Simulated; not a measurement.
# linear Sr chain under tension and compression

Aim: how do moment and conductance of the linear Sr chain follow its length?

Program: an electronic-structure code. Level of theory: DFT PBE, plane waves, PAW; relaxation of a chain's period, in the first sound run; inputs show where later runs differ. Results are calculated unless marked as measured.

### Step 1. The starting structure

The cell holds 1 atom: 1 Sr. Its edges and angles: a = 12.000 Å, b = 12.000 Å, c = 3.627 Å, α = 90.0°, β = 90.0°, γ = 90.0°. Vacuum lies along a and b. The structure's axis is c.

### Step 2. Relaxing the period

Band widths follow the bond lengths, so the chain is relaxed first. The atoms and the third cell vector are free; the box across stays fixed as vacuum. Moments are seeded so that a magnetic state can form if it lies lower. A Fermi-Dirac smearing is set since the result may be a metal. The pressure printed is a third of the stress's trace over the whole box, vacuum included; only the stress along the axis is relaxed.

input.yaml

```yaml
crystal:
  lattice:
    - [12.0, 0.0, 0.0]
    - [0.0, 12.0, 0.0]
    - [0.0, 0.0, 3.627]
  atoms:
    - { symbol: Sr, position: [0.5, 0.5, 0.0], spin: 0.5 }
magnetization:
  spin_polarized: true
kpoints:
  mp_grid: { grid: [1, 1, 23] }
scf:
  occupations: { method: fermi_dirac, width: 0.05 }
hamiltonian:
  xc: pbe
relax:
  cell: { fix: [a, b, alpha, beta, gamma] }
  max_steps: 60
```

On the command line:

```console
$ dft run input.yaml --threads 8 --pin off --max-ram 16384MiB --backend cpu --events-out ev --progress --plain --runs-dir out
```

Numbers of over 12 decimals in the logs are rounded to 6 here.

The program printed:

```text
Engine: dft, aarch64-unknown-linux-gnu
Pseudopotentials: kind: paw
Pseudopotential: Sr, paw, valence charge 10, recommended cutoff 420 eV (normal), Sr.paw
Functional definition: PBE
  parameter kappa = 0.804
  parameter beta = 0.066725
  exchange = pbe_x(kappa = kappa, mu = beta*pi^2/3)
  correlation = pbe_c(beta = beta)
Crystal: 1 atoms, lattice volume = 522.288 Å³
Basis set: ecut = 420 eV, 10141 PW (Γ), exchange–correlation on 162×162×50 points (8 copies of the dense FFT grid, shifted against one another)
Bands: 10, of which v1, the nominal top of the filled ones, is band 5 counted from 1 (4 counted from 0)
Symmetry: 16 space group operations
Space group: P4/mmm (ITA 123), of the structure as read, at distance tolerance 8.1e-5 Å
Magnetic group: BNS 123.339 (UNI 999), of the structure as read, at distance tolerance 8.1e-5 Å
k-points: 12 of 23
Non-local potential: Sr, projectors of the file, l = 0: 3, l = 1: 2, l = 2: 2
PAW form: soft (Blöchl's): semilocal exchange-correlation on the pseudo side does not see the compensation charge
PAW one-centre angular grid: Sr, 110 points (default); XC on 64 Gauss nodes
Initial density: superposition of atomic densities (neutral atoms: chi_scale 0, normalization atom)
Starting moments: Σ|m| = 0.5 μB on 1 of 1 site
Initial wavefunctions: pseudopotential atomic-orbital guess
Functional: x = pbe(κ = 0.804, μ = 0.219515), c = pbe(β = 0.066725)
SCF iter   1: F=—  HF=-3542.665354 eV  |F-HF|=—  |Δ(HF+E_count)|=         —  Δρ=4.15e-3 (↑3.98e-3 ↓4.15e-3)  dr2=5.03e-1  dr2_m=4.93e-2  M=0.364 μB ∫|m|=0.364 μB  β_m=0.30  ethr=3.10e-3  ⟨swp⟩=9.4  Hψ=2500  notcnv=0
preconditioner: auto → LDOS  [metal: Δε(μ)=0.063 eV  Ē_g=2.223 eV  σ=0.050 eV  W_gap=0.30  n_scr=20 (ndim 8)  ℏωp=2.3 eV  f_vac=0.688  D(μ)=3.95/eV (n_scr^D=12)]
spin=Collinear: LDOS preconditioning applied to the charge; magnetization (m = ρ↑ − ρ↓) channel mixes plain (no charge-response kernel on spin).
SCF iter   2: F=—  HF=-3542.641327 eV  |F-HF|=—  |Δ(HF+E_count)|=   2.40e-2  Δρ=3.07e-3 (↑3.04e-3 ↓3.07e-3)  dr2=3.53e-1  dr2_m=2.49e-2  M=0.397 μB ∫|m|=0.397 μB  β_m=0.30  ethr=3.10e-3  ⟨swp⟩=1.2  Hψ=438  notcnv=0
SCF iter   3: F=—  HF=-3542.570916 eV  |F-HF|=—  |Δ(HF+E_count)|=   7.04e-2  Δρ=2.00e-3 (↑1.83e-3 ↓2.00e-3)  dr2=2.33e-2  dr2_m=1.37e-2  M=0.359 μB ∫|m|=0.360 μB  β_m=0.30  ethr=3.10e-3  ⟨swp⟩=2.7  Hψ=411  notcnv=0
SCF iter   4: F=—  HF=-3542.582417 eV  |F-HF|=—  |Δ(HF+E_count)|=   1.15e-2  Δρ=1.33e-3 (↑1.28e-3 ↓1.33e-3)  dr2=1.28e-2  dr2_m=6.87e-3  M=0.382 μB ∫|m|=0.384 μB  β_m=0.30  ethr=2.33e-4  ⟨swp⟩=2.1  Hψ=380  notcnv=0
SCF iter   5: F=—  HF=-3542.588075 eV  |F-HF|=—  |Δ(HF+E_count)|=   5.66e-3  Δρ=1.00e-3 (↑1.00e-3 ↓8.40e-4)  dr2=1.35e-3  dr2_m=3.65e-3  M=0.390 μB ∫|m|=0.392 μB  β_m=0.30  ethr=1.28e-4  ⟨swp⟩=4.0  Hψ=534  notcnv=0
SCF iter   6: F=—  HF=-3542.591446 eV  |F-HF|=—  |Δ(HF+E_count)|=   3.37e-3  Δρ=6.64e-4 (↑6.64e-4 ↓6.13e-4)  dr2=5.68e-4  dr2_m=1.87e-3  M=0.402 μB ∫|m|=0.405 μB  β_m=1.00  ethr=1.35e-5  ⟨swp⟩=2.5  Hψ=470  notcnv=0
SCF iter   7: F=—  HF=-3542.595574 eV  |F-HF|=—  |Δ(HF+E_count)|=   4.13e-3  Δρ=1.44e-4 (↑1.44e-4 ↓1.42e-4)  dr2=6.44e-5  dr2_m=8.02e-5  M=0.441 μB ∫|m|=0.445 μB  β_m=1.00  ethr=5.68e-6  ⟨swp⟩=2.4  Hψ=468  notcnv=0
SCF iter   8: F=—  HF=-3542.596389 eV  |F-HF|=—  |Δ(HF+E_count)|=   8.15e-4  Δρ=7.85e-5 (↑7.47e-5 ↓7.85e-5)  dr2=1.92e-5  dr2_m=2.13e-5  M=0.462 μB ∫|m|=0.466 μB  β_m=1.00  ethr=6.44e-7  ⟨swp⟩=2.8  Hψ=427  notcnv=0
SCF iter   9: F=—  HF=-3542.596589 eV  |F-HF|=—  |Δ(HF+E_count)|=   2.00e-4  Δρ=4.00e-5 (↑3.70e-5 ↓4.00e-5)  dr2=5.64e-6  dr2_m=4.99e-6  M=0.472 μB ∫|m|=0.476 μB  β_m=1.00  ethr=1.92e-7  ⟨swp⟩=2.4  Hψ=405  notcnv=0
SCF iter  10: F=—  HF=-3542.596661 eV  |F-HF|=—  |Δ(HF+E_count)|=   7.18e-5  Δρ=2.54e-5 (↑2.54e-5 ↓1.51e-5)  dr2=5.83e-6  dr2_m=1.45e-6  M=0.476 μB ∫|m|=0.481 μB  β_m=0.30  ethr=5.64e-8  ⟨swp⟩=2.3  Hψ=409  notcnv=0
Mixer restart at iter 10: flushing history
spin-set hold released at iteration 10 (site moments contracting): the magnetisation degrees of freedom join the quasi-Newton model from the next iteration; the mixer history was flushed
SCF iter  11: F=—  HF=-3542.596665 eV  |F-HF|=—  |Δ(HF+E_count)|=   4.23e-6  Δρ=2.13e-5 (↑2.13e-5 ↓1.27e-5)  dr2=4.38e-6  dr2_m=1.02e-6  M=0.477 μB ∫|m|=0.482 μB  β_m=0.65  ethr=5.64e-8  ⟨swp⟩=1.0  Hψ=240  notcnv=0
SCF iter  12: F=—  HF=-3542.596674 eV  |F-HF|=—  |Δ(HF+E_count)|=   8.90e-6  Δρ=8.00e-6 (↑8.00e-6 ↓4.83e-6)  dr2=1.07e-6  dr2_m=1.26e-7  M=0.479 μB ∫|m|=0.484 μB  β_m=0.82  ethr=4.38e-8  ⟨swp⟩=2.7  Hψ=404  notcnv=0
SCF iter  13: F=—  HF=-3542.596675 eV  |F-HF|=—  |Δ(HF+E_count)|=   1.18e-6  Δρ=1.68e-6 (↑1.68e-6 ↓1.17e-6)  dr2=1.42e-7  dr2_m=2.76e-9  M=0.480 μB ∫|m|=0.485 μB  β_m=0.91  ethr=1.07e-8  ⟨swp⟩=2.6  Hψ=356  notcnv=0
SCF iter  14: F=—  HF=-3542.596675 eV  |F-HF|=—  |Δ(HF+E_count)|=   6.93e-9  Δρ=7.54e-7 (↑6.45e-7 ↓7.54e-7)  dr2=5.28e-9  dr2_m=1.94e-9  M=0.480 μB ∫|m|=0.485 μB  β_m=0.96  ethr=1.00e-9  ⟨swp⟩=4.7  Hψ=712  notcnv=0
SCF iter  15: F=—  HF=-3542.596675 eV  |F-HF|=—  |Δ(HF+E_count)|=   2.38e-8  Δρ=1.63e-7 (↑1.63e-7 ↓1.02e-7)  dr2=2.25e-10  dr2_m=5.78e-11  M=0.480 μB ∫|m|=0.485 μB  β_m=0.98  ethr=5.28e-11  ⟨swp⟩=3.9  Hψ=628  notcnv=0
SCF iter  16: F=-3542.596675 eV  HF=-3542.596675 eV  |F-HF|=1.32e-11  |Δ(HF+E_count)|=  7.61e-10  Δρ=3.98e-8 (↑2.99e-8 ↓3.98e-8)  dr2=2.11e-11  dr2_m=1.97e-12  M=0.480 μB ∫|m|=0.485 μB  ethr=2.25e-12  ⟨swp⟩=2.8  Hψ=479  notcnv=0
SCF 1 converged in 16 iterations: F = -3542.596675 eV  dr2 = 2.11e-11
  greatest PAW one-centre occupation: 0.989 electrons in one spin orbital (limit 2), on the Sr atom at site 0 (counted from 0), in its partial waves of l = 0
relax step   1: F+E_penalty+E_count = -3542.59667512 eV  Δ(F+E_penalty+E_count) = +0.000e0 eV  max|allowed force component| = 0.000e0 eV/Å  Δτ_max = 0.0000 Å  P = +0.216 GPa  Ω = 522.288 Å³  fix = [a, b, alpha, beta, gamma]  reactions: a -0.005, b -0.005 GPa  (16 SCF iters, dr2 threshold 1.00e-7 eV, accepted)
Crystal: 1 atoms, lattice volume = 532.317 Å³
Basis set: ecut = 420 eV, 10389 PW (Γ), exchange–correlation on 162×162×50 points (8 copies of the dense FFT grid, shifted against one another)
Initial density: handed on by an earlier stage of this run
Starting moments: Σ|m| = 0.5 μB on 1 of 1 site; this step starts from the density that it was given
Initial wavefunctions: those handed on with the density
iter 1 solved again at ethr=1.99e-5 eV; its pass at ethr=3.10e-3 eV (dr2=1.99e-3 eV) is discarded
[...]
relax step   5: F+E_penalty+E_count = -3542.83258583 eV  Δ(F+E_penalty+E_count) = -4.476e-2 eV  max|allowed force component| = 0.000e0 eV/Å  Δτ_max = 0.0000 Å  P = +0.065 GPa  Ω = 609.982 Å³  energy of the carried Pulay correction = -7.914e-5 eV  fix = [a, b, alpha, beta, gamma]  reactions: a -0.006, b -0.006 GPa  (10 SCF iters, dr2 threshold 1.00e-7 eV, accepted)
[...]
relax step   6: F+E_penalty+E_count = -3542.85288744 eV  Δ(F+E_penalty+E_count) = -2.030e-2 eV  max|allowed force component| = 0.000e0 eV/Å  Δτ_max = 0.0000 Å  P = +0.014 GPa  Ω = 635.443 Å³  energy of the carried Pulay correction = -1.008e-4 eV  fix = [a, b, alpha, beta, gamma]  reactions: a -0.006, b -0.006 GPa  (9 SCF iters, dr2 threshold 1.00e-7 eV, accepted)
[...]
relax step   7: F+E_penalty+E_count = -3542.85450442 eV  Δ(F+E_penalty+E_count) = -1.617e-3 eV  max|allowed force component| = 0.000e0 eV/Å  Δτ_max = 0.0000 Å  P = +0.003 GPa  Ω = 642.236 Å³  energy of the carried Pulay correction = -1.065e-4 eV  fix = [a, b, alpha, beta, gamma]  reactions: a -0.006, b -0.006 GPa  (9 SCF iters, dr2 threshold 7.64e-9 eV, accepted)
[...]
relax step   8: F+E_penalty+E_count = -3542.85482180 eV  Δ(F+E_penalty+E_count) = -3.174e-4 eV  max|allowed force component| = 0.000e0 eV/Å  Δτ_max = 0.0000 Å  P = -0.004 GPa  Ω = 646.662 Å³  energy of the carried Pulay correction = -1.102e-4 eV  fix = [a, b, alpha, beta, gamma]  reactions: a -0.007, b -0.007 GPa  (9 SCF iters, accepted)
Basis set: ecut = 420 eV, 12639 PW (Γ), exchange–correlation on 162×162×64 points (8 copies of the dense FFT grid, shifted against one another)
Initial wavefunctions: pseudopotential atomic-orbital guess (no wavefunctions were taken with the density)
iter 1 solved again at ethr=1.88e-5 eV; its pass at ethr=3.10e-3 eV (dr2=1.88e-3 eV) is discarded
SCF iter   1: F=—  HF=-3542.855724 eV  |F-HF|=—  |Δ(HF+E_count)|=         —  Δρ=2.19e-5 (↑2.19e-5 ↓2.19e-5)  dr2=1.70e-6  dr2_m=1.01e-13  M=-0.000 μB ∫|m|=0.000 μB  β_m=0.30  ethr=1.88e-5  ⟨swp⟩=3.0  Hψ=3252  notcnv=0
eigensolver tolerance schedule: the retry pair's looser diagonalisation over-reported the residual by 1104.44 of it (diagonalisation noise at an unbounded share of the residual, at the tolerance the schedule requests for it); recorded, not acted on — ethr = c·dr2/N_el stays at c = 1.0e-1
preconditioner: auto → Resta (q_TF=auto, 1.362 Å⁻¹)  ε∞=2.0  [insulator: Δε(μ)=0.439 eV  Ē_g=2.092 eV  σ=0.050 eV  W_gap=0.98  n_scr=20 (ndim 8)  ℏωp=2.1 eV  f_vac=0.703  D(μ)=0.10/eV (n_scr^D=0)  ε∞_Penn≈2.0  vacuum switching on, ρ_ref=3.2e-4 e/Å³]
spin=Collinear: Resta preconditioning applied to the charge; magnetization (m = ρ↑ − ρ↓) channel mixes plain (no charge-response kernel on spin).
SCF iter   2: F=—  HF=-3542.855727 eV  |F-HF|=—  |Δ(HF+E_count)|=   3.46e-6  Δρ=1.62e-5 (↑1.62e-5 ↓1.62e-5)  dr2=1.00e-6  dr2_m=8.51e-14  M=-0.000 μB ∫|m|=0.000 μB  β_m=0.65  ethr=1.70e-8  ⟨swp⟩=2.8  Hψ=460  notcnv=0
SCF iter   3: F=—  HF=-3542.855788 eV  |F-HF|=—  |Δ(HF+E_count)|=   6.09e-5  Δρ=3.39e-6 (↑3.39e-6 ↓3.39e-6)  dr2=1.37e-7  dr2_m=5.48e-14  M=-0.000 μB ∫|m|=0.000 μB  β_m=0.54  ethr=1.00e-8  ⟨swp⟩=2.0  Hψ=360  notcnv=0
SCF iter   4: F=—  HF=-3542.855788 eV  |F-HF|=—  |Δ(HF+E_count)|=   4.89e-8  Δρ=1.63e-6 (↑1.63e-6 ↓1.63e-6)  dr2=2.94e-8  dr2_m=3.64e-14  M=-0.000 μB ∫|m|=0.000 μB  β_m=0.77  ethr=1.37e-9  ⟨swp⟩=1.0  Hψ=240  notcnv=0
SCF iter   5: F=—  HF=-3542.855788 eV  |F-HF|=—  |Δ(HF+E_count)|=   8.32e-9  Δρ=2.67e-7 (↑2.67e-7 ↓2.67e-7)  dr2=6.52e-10  dr2_m=2.19e-14  M=-0.000 μB ∫|m|=0.000 μB  β_m=0.89  ethr=2.94e-10  ⟨swp⟩=2.5  Hψ=388  notcnv=0
SCF iter   6: F=—  HF=-3542.855788 eV  |F-HF|=—  |Δ(HF+E_count)|=   1.29e-8  Δρ=1.00e-7 (↑1.00e-7 ↓1.00e-7)  dr2=1.32e-10  dr2_m=1.40e-14  M=-0.000 μB ∫|m|=0.000 μB  β_m=0.90  ethr=6.52e-12  ⟨swp⟩=4.0  Hψ=491  notcnv=0
SCF iter   7: F=—  HF=-3542.855788 eV  |F-HF|=—  |Δ(HF+E_count)|=  2.30e-10  Δρ=4.52e-8 (↑4.51e-8 ↓4.52e-8)  dr2=2.20e-11  dr2_m=6.97e-15  M=-0.000 μB ∫|m|=0.000 μB  β_m=0.95  ethr=1.32e-12  ⟨swp⟩=2.0  Hψ=270  notcnv=0
SCF iter   8: F=-3542.855788 eV  HF=-3542.855788 eV  |F-HF|=2.27e-12  |Δ(HF+E_count)|=  7.28e-12  Δρ=9.01e-9 (↑9.01e-9 ↓8.98e-9)  dr2=7.90e-13  dr2_m=3.35e-15  M=-0.000 μB ∫|m|=0.000 μB  ethr=1.00e-12  ⟨swp⟩=6.2  Hψ=856  notcnv=0
the starting moments were not kept: the SCF closed with an absolute magnetisation of 8.1e-7 μB, where they sum to 0.5 μB in size (1 site). That is at most 0.1 of that sum. Measured as dr2_m measures the in/out step, that magnetisation stands 2.3e-14 eV from none, at or under the dr2_threshold of 1.0e-11 eV: it is no larger than a step whose dr2_m would equal this threshold.
SCF 9 converged in 8 iterations: F = -3542.855788 eV  dr2 = 7.90e-13
relax step   9: F+E_penalty+E_count = -3542.85578780 eV  Δ(F+E_penalty+E_count) = -9.660e-4 eV  max|allowed force component| = 0.000e0 eV/Å  Δτ_max = 0.0000 Å  P = -0.002 GPa  Ω = 646.662 Å³  fix = [a, b, alpha, beta, gamma]  reactions: a -0.006, b -0.006 GPa  stress off target by 7.74e-3 GPa on what of the cell is left free  SCF on the basis re-selected at this cell (its energy is not comparable with the rows above)  (8 SCF iters)
basis re-selected at this cell: Δ(F+E_penalty+E_count) = -9.660e-4 eV, ΔP = +0.002 GPa vs the last step (what re-selecting the basis moved, of the pressure what is left beyond the Pulay correction that the steps carried, after the strain that the cell walked since its last selection, with what the two solves' SCF thresholds leave and, on support functions, any second-order correction that the steps lacked; it is no measure of the basis error at this ecutwfc). The dense FFT grid was sized anew with the basis: this SCF ran on 81×81×32 points, the steps before it on 81×81×25, so part of this shift can come from that change (see relax.cell in the input reference). [rest of the remark cut]
SCF converged after 8 iterations
Magnetization: -0.0000 μB (5.0000 up, 5.0000 down)
Absolute magnetization: 0.0000 μB (∫|ρ↑−ρ↓|, with the PAW one-centre terms)
Spin contamination: 0.0000 ħ² per cell (⟨S²⟩ above its minimum at these occupations)
Per-site moments (μB) at R_I (Å): [(1.6506069669492007e-8, 1.852417)]
Free energy (F): -3542.855788 eV
Harris-Foulkes:  -3542.855788 eV  (|F-HF|=2.27e-12)
Internal energy: -3542.854340 eV  (E = F + TS)
E sigma→0 (E₀):  -3542.855064 eV
Entropy (-TS):   -0.001448 eV (-1.448 meV/atom)
Fermi energy:    -1.437611 eV
--- Per-component energies (eV) ---
  E_band       = -215.866770
  E_kinetic    = 237.002117
  E_local      = -1496.484441  (includes V_loc(G=0)·N_el)
  E_nonlocal   = 204.450778
  E_hartree    = 517.933745
  E_xc         = -168.646768
  E_vxc        = -155.761051  (∫ρ·V_xc dr)
  E_paw        = -2694.877775  (= ΣΔE_a)
  E_vpaw       = -40.941663  (= ΣTr[D̂ρ^β])
  E_aug_tail   = -0.000001  (compensation charges beyond the density's cutoff)
  E_ewald      = -142.231994
  E_smearing   = -0.001448  (= −TS)
  E_closure    = -0.000000  (closes the sum)
  Σ components = -3542.855788   (vs F -3542.855788, Δ=0.00e0)
--- Forces (eV/Å), atoms counted from 1 ---
  atom   1  Sr    -0.00000000     0.00000000     0.00000000
  max |Σ_I F_I| component: 2.71e-31 eV/Å
--- Stress (GPa, compression-positive) ---
       -0.006143       0.000000       0.000000
        0.000000      -0.006143       0.000000
        0.000000       0.000000       0.007736
  P = ⅓ Tr σ = -0.0015 GPa (-0.015 kbar)
--- Relaxed structure (8 steps of the walk, 8 accepted, 1 SCFs on fresh bases) ---
  F+E_penalty+E_count = -3542.85578780 eV   max|allowed force component| = 0.000e0 eV/Å   (the final SCF, on the basis selected at the relaxed cell)
  cell:  # Å, volume = 646.6620 Å³
    - [12.0, 0.0, 0.0]
    - [0.0, 12.0, 0.0]
    - [0.0, 0.0, 4.490709]
  atoms:
    - { symbol: Sr, position: [0.5, 0.5, 0.0] }
```

Wall time 21 s (8 threads of Arm Neoverse V1, shared host); peak memory 0.9 GiB; 2.4 min of CPU time.

Step by step:

```tsv
step	energy less that of the first step (eV)	largest force component (eV/Å)	pressure (GPa)	volume (Å³)
1	0.0000	0.0000	0.22	522.29
2	-0.0400	0.0000	0.20	532.32
3	-0.1266	0.0000	0.16	558.41
4	-0.1911	0.0000	0.11	584.52
5	-0.2359	0.0000	0.06	609.98
6	-0.2562	0.0000	0.01	635.44
7	-0.2578	0.0000	0.00	642.24
8	-0.2581	0.0000	0.00	646.66
9*	-0.2591	0.0000	0.00	646.66
```

Relaxation steps marked * repeat the geometry before them on a plane-wave basis chosen anew for their cell, so energy and pressure can jump there.

```tsv
cell as run	before	after	change
c (Å)	3.627	4.491	+23.8 %
```

The relaxed structure:

```xyz
1
Lattice="12.0000 0.0000 0.0000 0.0000 12.0000 0.0000 0.0000 0.0000 4.4907" Properties=species:S:1:pos:R:3
Sr    6.0000    6.0000    0.0000
```

This step gave:

```
energy at zero smearing    : -3542.8551 eV
cell length along the wire : 4.491 Å
```

The cell's length comes to 4.491 Å with no moment. That is +24 % against the start, more than a small adjustment.

The cell grew by 23.8 % in its periodic edges.

### Step 3. At a set period, period over the relaxed period 0.88, k-mesh 1×1×21

This step: DFT PBE, plane waves, PAW; channels and complex bands of a perfect chain.

The period is set to 0.88 times the relaxed one: shorter bonds widen the bands.

The cell differs from the one that the last finished run ended in (c 4.491 → 3.952 Å).

input.yaml, the sections that differ from step 2:

```yaml
crystal:
  lattice:
    - [12.0, 0.0, 0.0]
    - [0.0, 12.0, 0.0]
    - [0.0, 0.0, 3.9518235446]
  atoms:
    - { symbol: Sr, position: [0.5, 0.5, 0.0], spin: 0.5 }
kpoints:
  mp_grid: { grid: [1, 1, 21] }
output:
  transmission:
    e_range: [-2, 2]
    de: 0.035
    kmesh: [1, 1]
    reduced_basis: true
    leads: [[0, 0]]
  stress: true
# magnetization, scf, hamiltonian: as in step 2
# relax: removed
```

The program printed:

```text
[...]
Crystal: 1 atoms, lattice volume = 569.063 Å³
Basis set: ecut = 420 eV, 11141 PW (Γ)
Bands: 10, of which v1, the nominal top of the filled ones, is band 5 counted from 1 (4 counted from 0)
Symmetry: 16 space group operations
[...]
k-points: 11 of 21
[...]
Starting moments: Σ|m| = 0.5 μB on 1 of 1 site
[...]
SCF iter  14: F=-3542.752942 eV  HF=-3542.752942 eV  |F-HF|=1.55e-11  |Δ(HF+E_count)|=  7.66e-10  Δρ=3.09e-8 (↑3.09e-8 ↓1.89e-8)  dr2=1.90e-11  dr2_m=1.17e-12  M=0.156 μB ∫|m|=0.168 μB  ethr=5.34e-12  ⟨swp⟩=3.0  Hψ=468  notcnv=0
SCF 1 converged in 14 iterations: F = -3542.752942 eV  dr2 = 1.90e-11
[...]
transmission: 10 of 60 steps passed
transmission: 15 of 60 steps passed
[...]
transmission: 60 of 60 steps passed
SCF converged after 14 iterations
Magnetization: 0.1561 μB (5.0781 up, 4.9219 down)
Absolute magnetization: 0.1679 μB (∫|ρ↑−ρ↓|, with the PAW one-centre terms)
[...]
Per-site moments (μB) at R_I (Å): [(0.067766, 1.630127)]
Free energy (F): -3542.752942 eV
[...]
Internal energy: -3542.723651 eV  (E = F + TS)
E sigma→0 (E₀):  -3542.738296 eV
Entropy (-TS):   -0.029291 eV (-29.291 meV/atom)
Fermi energy:    -1.217833 eV
[...]
--- Stress (GPa, compression-positive) ---
       -0.005111       0.000000       0.000000
        0.000000      -0.005111       0.000000
        0.000000       0.000000       0.387335
  P = ⅓ Tr σ = 0.1257 GPa (1.257 kbar)
--- Band table (eV; the first three rows and the last of 22) ---
[...]
--- Transmission ---
  basis      : 1265 plane waves across, 5 finite elements along
  points     : 1, standing for a mesh of 1 x 1
  filling    : by the input's occupations and mesh, since the crystals that have channels conduct as metals do. If one of these is a semiconductor, that mesh has misplaced its level
  energies   : 115 from -2.000000 to 1.990000 eV about the Fermi level, 0.035000 eV apart; the leads are filled to 0.000000 eV, and channels, transmission and decay are at -0.005000 eV
  crystal 0  : Sr1, at the sites [0, 0], period 3.9518 Å: whole cells are its period
    offset         : up to 0.0000 Å between an atom of the period and one for which it stands
    filled         : 29.6 meV under the level at which it is neutral
    channels       : 1.000000e0 up, 1.000000e0 down
    conductance    : 6.4890e13 S/m² at 300 K; may be off by some 0.1 % by where its bands' edges are placed, 20.3 % from the distance to neutral
```

Elapsed: 86 s, on 8 threads; peak memory 1.3 GiB.

Numbers from this step:

| Property | Result |
| --- | --- |
| energy at zero smearing | -3542.7383 eV |
| total moment | 0.1561 μB |
| absolute moment | 0.1679 μB |
| channels at the energy nearest the Fermi level, spin up | 1 |
| channels at the energy nearest the Fermi level, spin down | 1 |
| conductance of the lead as this run defines it | 1.206 G₀ |
| band gap | 0 eV |

Table of open channels of the lead by energy, zero at the Fermi level:

```tsv
energy (eV)	spin up	spin down
-2.00	1	1
-1.90	1	1
-1.79	1	1
-1.69	1	1
-1.58	1	1
-1.48	1	1
-1.37	1	1
-1.23	1	1
-1.12	1	1
-1.02	1	1
-0.92	1	1
-0.81	1	1
-0.70	1	1
-0.60	1	1
-0.49	1	1
-0.39	1	1
-0.28	1	1
-0.18	1	1
-0.07	1	1
-0.01	1	1
0.07	3	1
0.17	3	1
0.28	0	4
0.38	2	1
0.48	2	2
0.59	2	2
0.69	3	2
0.80	4	4
0.91	4	4
1.01	4	4
1.11	2	2
1.22	2	2
1.36	2	2
1.47	2	2
1.57	2	2
1.68	0	0
1.78	1	1
1.89	1	1
1.99	1	1
```

At the computed energy nearest the Fermi level there are 1 spin-up and 1 spin-down channels, and the thermal average gives 1.21 G₀.

[end of part 1 of 2]

[Logs are printed without paths, hosts, clocks, repeated set-up lines and the standing remarks that a program may print on its own settings, such as how far it seeks lower states.]

[Hosts, paths, dates, database ids (printed as entryN), source tags and the programs' standing remarks are cut or masked in the printed files.]
